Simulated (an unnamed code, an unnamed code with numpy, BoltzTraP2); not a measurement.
# Strain and the band edges of LuAlAs2 (invented, CuAu-ordered zincblende type)

Wanted: volume and shear deformation potentials of LuAlAs2 (invented, CuAu-ordered zincblende type), with elastic constants from the same runs. The cell was relaxed beforehand at this level; its volume lies 19.8 % under that of the starting entry.

Calculated with the unnamed code; DFT LDA, scalar-relativistic, plane waves, PAW.

Report form: the programs' logs are mostly left out.

## Step 1: The starting structure

Symmetry: P-4m2, No. 115, tetragonal system. Conventional cell: a = 4.111 Å, b = 4.111 Å, c = 6.145 Å, α = 90.00°, β = 90.00°, γ = 90.00°. Al has 4 As at 2.47 Å nearest. Lu has 4 As at 2.67 Å nearest. Nearest to As lie 2 Al at 2.47 Å and 2 Lu at 2.67 Å. Farther neighbours are not listed.

Structure file:

```cif
data_structure
_symmetry_space_group_name_H-M 'P-4m2'
_symmetry_Int_Tables_number 115
_cell_length_a 4.1114
_cell_length_b 4.1114
_cell_length_c 6.1446
_cell_angle_alpha 90.000
_cell_angle_beta 90.000
_cell_angle_gamma 90.000
_cell_volume 103.86
loop_
_atom_site_label
_atom_site_type_symbol
_atom_site_symmetry_multiplicity
_atom_site_Wyckoff_symbol
_atom_site_fract_x
_atom_site_fract_y
_atom_site_fract_z
_atom_site_occupancy
Al1 Al 1 a 0.00000 0.00000 0.00000 1
Lu1 Lu 1 c 0.50000 0.50000 0.50000 1
As1 As 2 g 0.00000 0.50000 0.22226 1
```

## Step 2: Tighter thresholds

The runs that follow take small differences, which need a base closer to rest than an ordinary relaxation gives.

The input, input.yaml:

```yaml
crystal:
  lattice:
    - [4.1113566891, 0.0, 0.0]
    - [0.0, 4.1113566891, 0.0]
    - [0.0, 0.0, 6.1445980501]
  atoms:
    - { symbol: Al, position: [0.0, 0.0, 0.0] }
    - { symbol: Lu, position: [0.5, 0.5, 0.5] }
    - { symbol: As, position: [0.0, 0.5, 0.2222631635] }
    - { symbol: As, position: [0.5, 0.0, 0.7777368365] }
kpoints:
  mp_grid: { grid: [8, 8, 6] }
hamiltonian:
  xc: lda
scf:
  occupations: { method: fixed }
output:
  forces: true
  stress: true
  eigenvalues: true
relax:
  adjacent_minimum: "off"
  f_tol: 0.001
  max_steps: 60
  cell: { stress_tol: 0.01 }
```

Launch:

```bash
$ dft run input.yaml --threads 2 --pin off --max-ram 5120MiB --backend cpu --events-out ev --progress --plain --runs-dir out
```

Elapsed: 52 s, on 2 threads of Arm Neoverse V2, shared host; peak memory 0.47 GiB.

Little changed from the start: no atom moved by 0.005 Å and no cell edge by 0.1 %.

This step gave:

- free energy: -24555.4559 eV
- pressure: 1.84e-5 GPa
- energy per atom: -6138.8640 eV
- volume per atom: 25.97 Å³
- VBM k: 0, 0, -0.5
- CBM k: -0.5, -0.5, 0
- gap on the ground-state mesh: 0.6697 eV
- direct gap on the ground-state mesh: 0.9179 eV

## Step 3: Effective masses

The curvature is taken from levels at small steps around each extremum, in 13 directions and at two step lengths.

The input, input.yaml:

```yaml
crystal:
  lattice:
    - [4.1115649413, 0.0, 0.0]
    - [0.0, 4.1115649413, 0.0]
    - [0.0, 0.0, 6.1446608562]
  atoms:
    - { symbol: Al, position: [0.0, 0.0, 0.0] }
    - { symbol: Lu, position: [0.5, 0.5, 0.5] }
    - { symbol: As, position: [0.0, 0.5, 0.2222290139] }
    - { symbol: As, position: [0.5, 0.0, 0.7777709861] }
kpoints:
  mp_grid: { grid: [8, 8, 6] }
hamiltonian:
  xc: lda
scf:
  occupations: { method: gaussian, width: 0.01 }
  n_extra_bands: 10
output:
  eigenvalues: true
  eigenstates:
    kpoints:
      - [-0.5, -0.5, 0.0]
      - [-0.494764993, -0.5, 0.0]
      - [-0.5, -0.494764993, 0.0]
      - [-0.5, -0.5, 0.007823625]
      - [-0.496298291, -0.496298291, 0.0]
      - [-0.496298291, -0.503701709, 0.0]
      - [-0.496298291, -0.5, 0.005532138]
      - [-0.496298291, -0.5, -0.005532138]
      [... 257 more points cut here ...]
checkpoint:
  read: start.run
  write: ck
  compress: false
  write_wavefunctions: false
  write_every: 100000
```

Elapsed: 49 s, on 2 threads; peak memory 0.71 GiB.

This step gave:

- gap: 0.6697 eV
- least direct gap at the extrema: 0.9179 eV

Principal masses from central differences at 0.008 and 0.03 1/Å; none where several bands meet, where no mass tensor could be fitted or where the gap at the point is too small for a parabola. Band extrema:

```csv
band,point,k1,k2,k3,valleys in the zone,degeneracy,E - E_VBM (eV),direct gap there (eV),m1 (m_e),m2 (m_e),m3 (m_e),DOS mass of one valley (m_e),conductivity mass (m_e),non-parabolicity (1/eV)
conduction,M,-0.5,-0.5,0,1,1,0.6697,0.9179,0.216,0.691,0.691,0.469,0.399,-
conduction,Γ,0,0,0,1,1,0.8691,1.449,0.163,0.163,0.658,0.259,0.217,-
conduction,"(0,0.38,-0.5)",0,0.3819,-0.5,4,1,1.568,1.89,0.2,0.404,0.997,0.432,0.354,-
valence,Z,0,0,-0.5,1,2,0,2.155,-,-,-,-,-,-
valence,M,-0.5,-0.5,0,1,1,-0.2482,0.9179,0.362,5.39,5.39,2.19,0.958,-
```

The refined gap is 0.670 eV, within a few meV of the value on the ground-state mesh. Spin–orbit coupling is left out, and with these heavy atoms it can move the edges and change the masses.

## Step 4: Strained cell: uniform, +0.5 %

Uniform scaling of the cell gives the volume potentials and the stiffness against it.

The cell differs from the one that the last finished run ended in (a 4.112 → 4.132 Å, b 4.112 → 4.132 Å, c 6.145 → 6.175 Å).

The input, input.yaml:

```yaml
crystal:
  lattice:
    - [4.132122766, 0.0, 0.0]
    - [0.0, 4.132122766, 0.0]
    - [0.0, 0.0, 6.1753841605]
  atoms:
    - { symbol: Al, position: [0.0, 0.0, 0.0] }
    - { symbol: Lu, position: [0.5, 0.5, 0.5] }
    - { symbol: As, position: [0.0, 0.5, 0.2222290139] }
    - { symbol: As, position: [0.5, 0.0, 0.7777709861] }
kpoints:
  mp_grid: { grid: [6, 6, 4] }
hamiltonian:
  xc: lda
scf:
  occupations: { method: gaussian, width: 0.01 }
  n_extra_bands: 8
output:
  forces: true
  stress: true
  eigenvalues: true
  eigenstates: { kpoints: [[0.5, 0.5, 0.0], [0.0, 0.0, 0.0], [0.0, 0.0, 0.5]] }
  write_potential: true
  volumetric_format: npy
relax:
  adjacent_minimum: "off"
  f_tol: 0.002
  max_steps: 30
```

Wall time 19 s (2 threads); peak memory 0.4 GiB.

No atom moved by 0.005 Å in the relaxation.

From the run's Fermi level; bands 1 to 29 are filled. Levels at the listed points:

```
 k1   k2   k3  band 27 (eV)  band 28 (eV)  band 29 (eV)  band 30 (eV)  band 31 (eV)  band 32 (eV)
0.5  0.5    0        -2.006        -2.006        -0.594        0.3414         1.351         1.351
  0    0    0        -1.228        -0.905        -0.905        0.4953        0.8366         2.679
  0    0  0.5        -2.049       -0.3415       -0.3415         1.828         2.184         2.588
```

The pressure is -0.93 GPa.

## Step 5: Strained cell: uniform, -0.5 %

The opposite sign, so that central differences cancel the even orders.

The cell differs from the one that the last finished run ended in (a 4.132 → 4.091 Å, b 4.132 → 4.091 Å, c 6.175 → 6.114 Å).

Edit input.yaml of step 4 so:

```diff
@@ -2,5 +2,5 @@
   lattice:
-    - [4.132122766, 0.0, 0.0]
-    - [0.0, 4.132122766, 0.0]
-    - [0.0, 0.0, 6.1753841605]
+    - [4.0910071166, 0.0, 0.0]
+    - [0.0, 4.0910071166, 0.0]
+    - [0.0, 0.0, 6.1139375519]
   atoms:
```

It took 19 s on 2 threads; peak memory 0.4 GiB.

No atom moved by 0.005 Å in the relaxation.

From the run's Fermi level; bands 1 to 29 are filled. Levels at the listed points:

```csv
k1,k2,k3,band 27 (eV),band 28 (eV),band 29 (eV),band 30 (eV),band 31 (eV),band 32 (eV)
0.5,0.5,0,-2.059,-2.059,-0.5706,0.3264,1.35,1.35
0,0,0,-1.255,-0.9239,-0.9239,0.5714,0.7876,2.779
0,0,0.5,-2.112,-0.3265,-0.3265,1.81,2.259,2.64
```

The pressure is 1.01 GPa.

## Step 6: Strained cell: along x, +0.5 %

A stretch along x gives the potentials and stresses for that axis.

The cell differs from the one that the last finished run ended in (a 4.091 → 4.132 Å, b 4.091 → 4.112 Å, c 6.114 → 6.145 Å).

Edit input.yaml of step 5 so:

```diff
@@ -2,5 +2,5 @@
   lattice:
-    - [4.0910071166, 0.0, 0.0]
-    - [0.0, 4.0910071166, 0.0]
-    - [0.0, 0.0, 6.1139375519]
+    - [4.132122766, 0.0, 0.0]
+    - [0.0, 4.1115649413, 0.0]
+    - [0.0, 0.0, 6.1446608562]
   atoms:
```

The job ended after 40 s (2 threads; peak memory 0.45 GiB; 79 s of CPU time).

Hardly anything moved in the relaxation; the energy changed by under 0.2 meV an atom.

From the run's Fermi level; bands 1 to 29 are filled. Levels at the listed points:

| k1 | k2 | k3 | band 27 (eV) | band 28 (eV) | band 29 (eV) | band 30 (eV) | band 31 (eV) | band 32 (eV) |
| --- | --- | --- | --- | --- | --- | --- | --- | --- |
| 0.5 | 0.5 | 0 | -2.03 | -2.029 | -0.5936 | 0.3347 | 1.336 | 1.342 |
| 0 | 0 | 0 | -1.242 | -0.9443 | -0.906 | 0.5088 | 0.8065 | 2.697 |
| 0 | 0 | 0.5 | -2.066 | -0.3709 | -0.3347 | 1.811 | 2.214 | 2.591 |

## Step 7: Strained cell: along x, -0.5 %

The cell differs from the one that the last finished run ended in (a 4.132 → 4.091 Å).

Edit input.yaml of step 6 so:

```diff
@@ -2,3 +2,3 @@
   lattice:
-    - [4.132122766, 0.0, 0.0]
+    - [4.0910071166, 0.0, 0.0]
     - [0.0, 4.1115649413, 0.0]
```

The job ended after 39 s (2 threads; peak memory 0.44 GiB).

No atom moved by 0.005 Å in the relaxation.

From the run's Fermi level; bands 1 to 29 are filled. Levels at the listed points:

```
 k1   k2   k3  band 27 (eV)  band 28 (eV)  band 29 (eV)  band 30 (eV)  band 31 (eV)  band 32 (eV)
0.5  0.5    0        -2.054        -2.053       -0.5904         0.315         1.339         1.347
  0    0    0        -1.259       -0.9415       -0.9019        0.5372        0.8019         2.741
  0    0  0.5        -2.066       -0.3528        -0.315         1.807         2.212         2.605
```

## Step 8: Strained cell: along z, +0.5 %

A stretch along z gives the potentials and stresses for that axis.

The cell differs from the one that the last finished run ended in (a 4.091 → 4.112 Å, c 6.145 → 6.175 Å).

Edit input.yaml of step 7 so:

```diff
@@ -2,5 +2,5 @@
   lattice:
-    - [4.0910071166, 0.0, 0.0]
+    - [4.1115649413, 0.0, 0.0]
     - [0.0, 4.1115649413, 0.0]
-    - [0.0, 0.0, 6.1446608562]
+    - [0.0, 0.0, 6.1753841605]
   atoms:
```

Run time: 18 s. Hardware: 2 threads; peak memory 0.4 GiB.

From the run's Fermi level; bands 1 to 29 are filled. Levels at the listed points:

```
 k1   k2   k3  band 27 (eV)  band 28 (eV)  band 29 (eV)  band 30 (eV)  band 31 (eV)  band 32 (eV)
0.5  0.5    0         -2.03         -2.03       -0.5907        0.3224         1.355         1.355
  0    0    0        -1.244        -0.901        -0.901        0.5243        0.8322         2.723
  0    0  0.5         -2.05       -0.3225       -0.3225         1.825         2.185         2.602
```

## Step 9: Strained cell: along z, -0.5 %

The same strain reversed: the difference of the two runs gives the linear term.

The cell differs from the one that the last finished run ended in (c 6.175 → 6.114 Å).

Edit input.yaml of step 8 so:

```diff
@@ -4,3 +4,3 @@
     - [0.0, 4.1115649413, 0.0]
-    - [0.0, 0.0, 6.1753841605]
+    - [0.0, 0.0, 6.1139375519]
   atoms:
```

Elapsed: 20 s, on 2 threads; peak memory 0.4 GiB; 38 s of CPU time.

From the run's Fermi level; bands 1 to 29 are filled. Levels at the listed points:

```csv
k1,k2,k3,band 27 (eV),band 28 (eV),band 29 (eV),band 30 (eV),band 31 (eV),band 32 (eV)
0.5,0.5,0,-2.035,-2.035,-0.5745,0.346,1.346,1.346
0,0,0,-1.239,-0.9277,-0.9277,0.5423,0.7918,2.734
0,0,0.5,-2.111,-0.3461,-0.3461,1.813,2.263,2.625
```

## Step 10: Deformation potentials

Levels of different cells share no zero. Differences between bands need none; single edges are taken against the potential at the nuclei and a deep semicore band.

This step: DFT LDA, scalar-relativistic, plane waves, PAW (unnamed code with numpy post-processing).

Numbers from this step:

```yaml
modulus_for_uniform_scaling_voigt: 64.7 GPa
conduction_volume_potential: 3.181 eV, from the deepest semicore band
valence_volume_potential: 2.18 eV, from the deepest semicore band
longitudinal_constants: 98.4, 98.4, 104 GPa, along x, y and z of the run's Cartesian frame, ions relaxed
effective_acoustic_potentials: 3.08, 4.88 eV, electrons and holes, as the scattering model takes them: the volume part, with a shear part where a uniaxial potential or b and d were obtained; below cubic symmetry the r.m.s. over the strain directions that were run, each counted once
bulk_modulus: 63.2 GPa
volume_deformation_potential_of_the_gap: 1.001 eV, dE_gap/dlnV
pressure_coefficient_of_the_gap: -36.8 meV/GPa
```

Central differences at +-0.005; hydro per unit volume strain; mean over a degenerate set; potential at the nuclei: smooth potential under a Gaussian of 0.2 Å, mean over atoms; neither reference gives absolute potentials. Deformation, by row:

```csv
strain,band,point,kx (Å⁻¹),ky (Å⁻¹),kz (Å⁻¹),"dE/d(strain), from the electrostatic potential at the nuclei (eV)",the same from the deepest semicore band (eV),lowest branch less the mean (eV),highest branch less the mean (eV)
hydro,conduction,M,-0.764,-0.764,0,1.565,3.181,-,-
hydro,conduction,Γ,0,0,0,-1.473,0.144,-,-
hydro,valence,Z,0,0,-0.511,0.563,2.18,0,0
xx,conduction,M,-0.764,-0.764,0,3.195,4.214,-,-
xx,conduction,Γ,0,0,0,-1.615,-0.596,-,-
xx,valence,Z,0,0,-0.511,-0.663,0.356,-3.697,3.697
zz,conduction,M,-0.764,-0.764,0,-1.698,1.097,-,-
zz,conduction,Γ,0,0,0,-1.142,1.653,-,-
zz,valence,Z,0,0,-0.511,3.017,5.812,0,0
```

One per cent more volume, by uniform scaling, moves the gap of 0.67 eV by +10 meV.

## Step 11: Outcome

| Item | Value |
| --- | --- |
| modulus for uniform scaling (Voigt) | 64.7 GPa |
| conduction volume potential | 3.181 eV, from the deepest semicore band |
| valence volume potential | 2.18 eV, from the deepest semicore band |
| longitudinal constants | 98.4, 98.4, 104 GPa, along x, y and z of the run's Cartesian frame, ions relaxed |
| effective acoustic potentials | 3.08, 4.88 eV, electrons and holes, as the scattering model takes them: the volume part, with a shear part where a uniaxial potential or b and d were obtained; below cubic symmetry the r.m.s. over the strain directions that were run, each counted once |
| bulk modulus | 63.2 GPa |
| volume deformation potential of the gap | 1.001 eV, dE_gap/dlnV |
| pressure coefficient of the gap | -36.8 meV/GPa |

In words: The gap changes by 1.00 eV per unit of uniform volume strain, and by -37 meV per GPa of hydrostatic pressure. Uniform shrinking of the cell narrows the gap. Pressure strains the axes unevenly, so the pressure coefficient follows from the strain along each axis and is not the volume potential over the bulk modulus. Differences between bands need no reference. Shifts of a single edge depend on the reference, and neither one used here is absolute. Spin–orbit coupling is left out, which can shift and split bands of the heavier elements. The structure was built on a prototype and is not known to exist; its stability against other structures was not tested. Below cubic symmetry pressure strains the axes unequally, so the pressure coefficient is built from the potentials along the axes and differs from −a/B.

[Launcher and loader lines and one remark on files are left out of these logs.]

[Logs are printed without paths, hosts, clocks, repeated set-up lines and the standing remarks that a program may print on its own settings, such as how far it seeks lower states.]

[Hosts, paths, dates, database ids (printed as entryN), source tags and the programs' standing remarks are cut or masked in the printed files.]
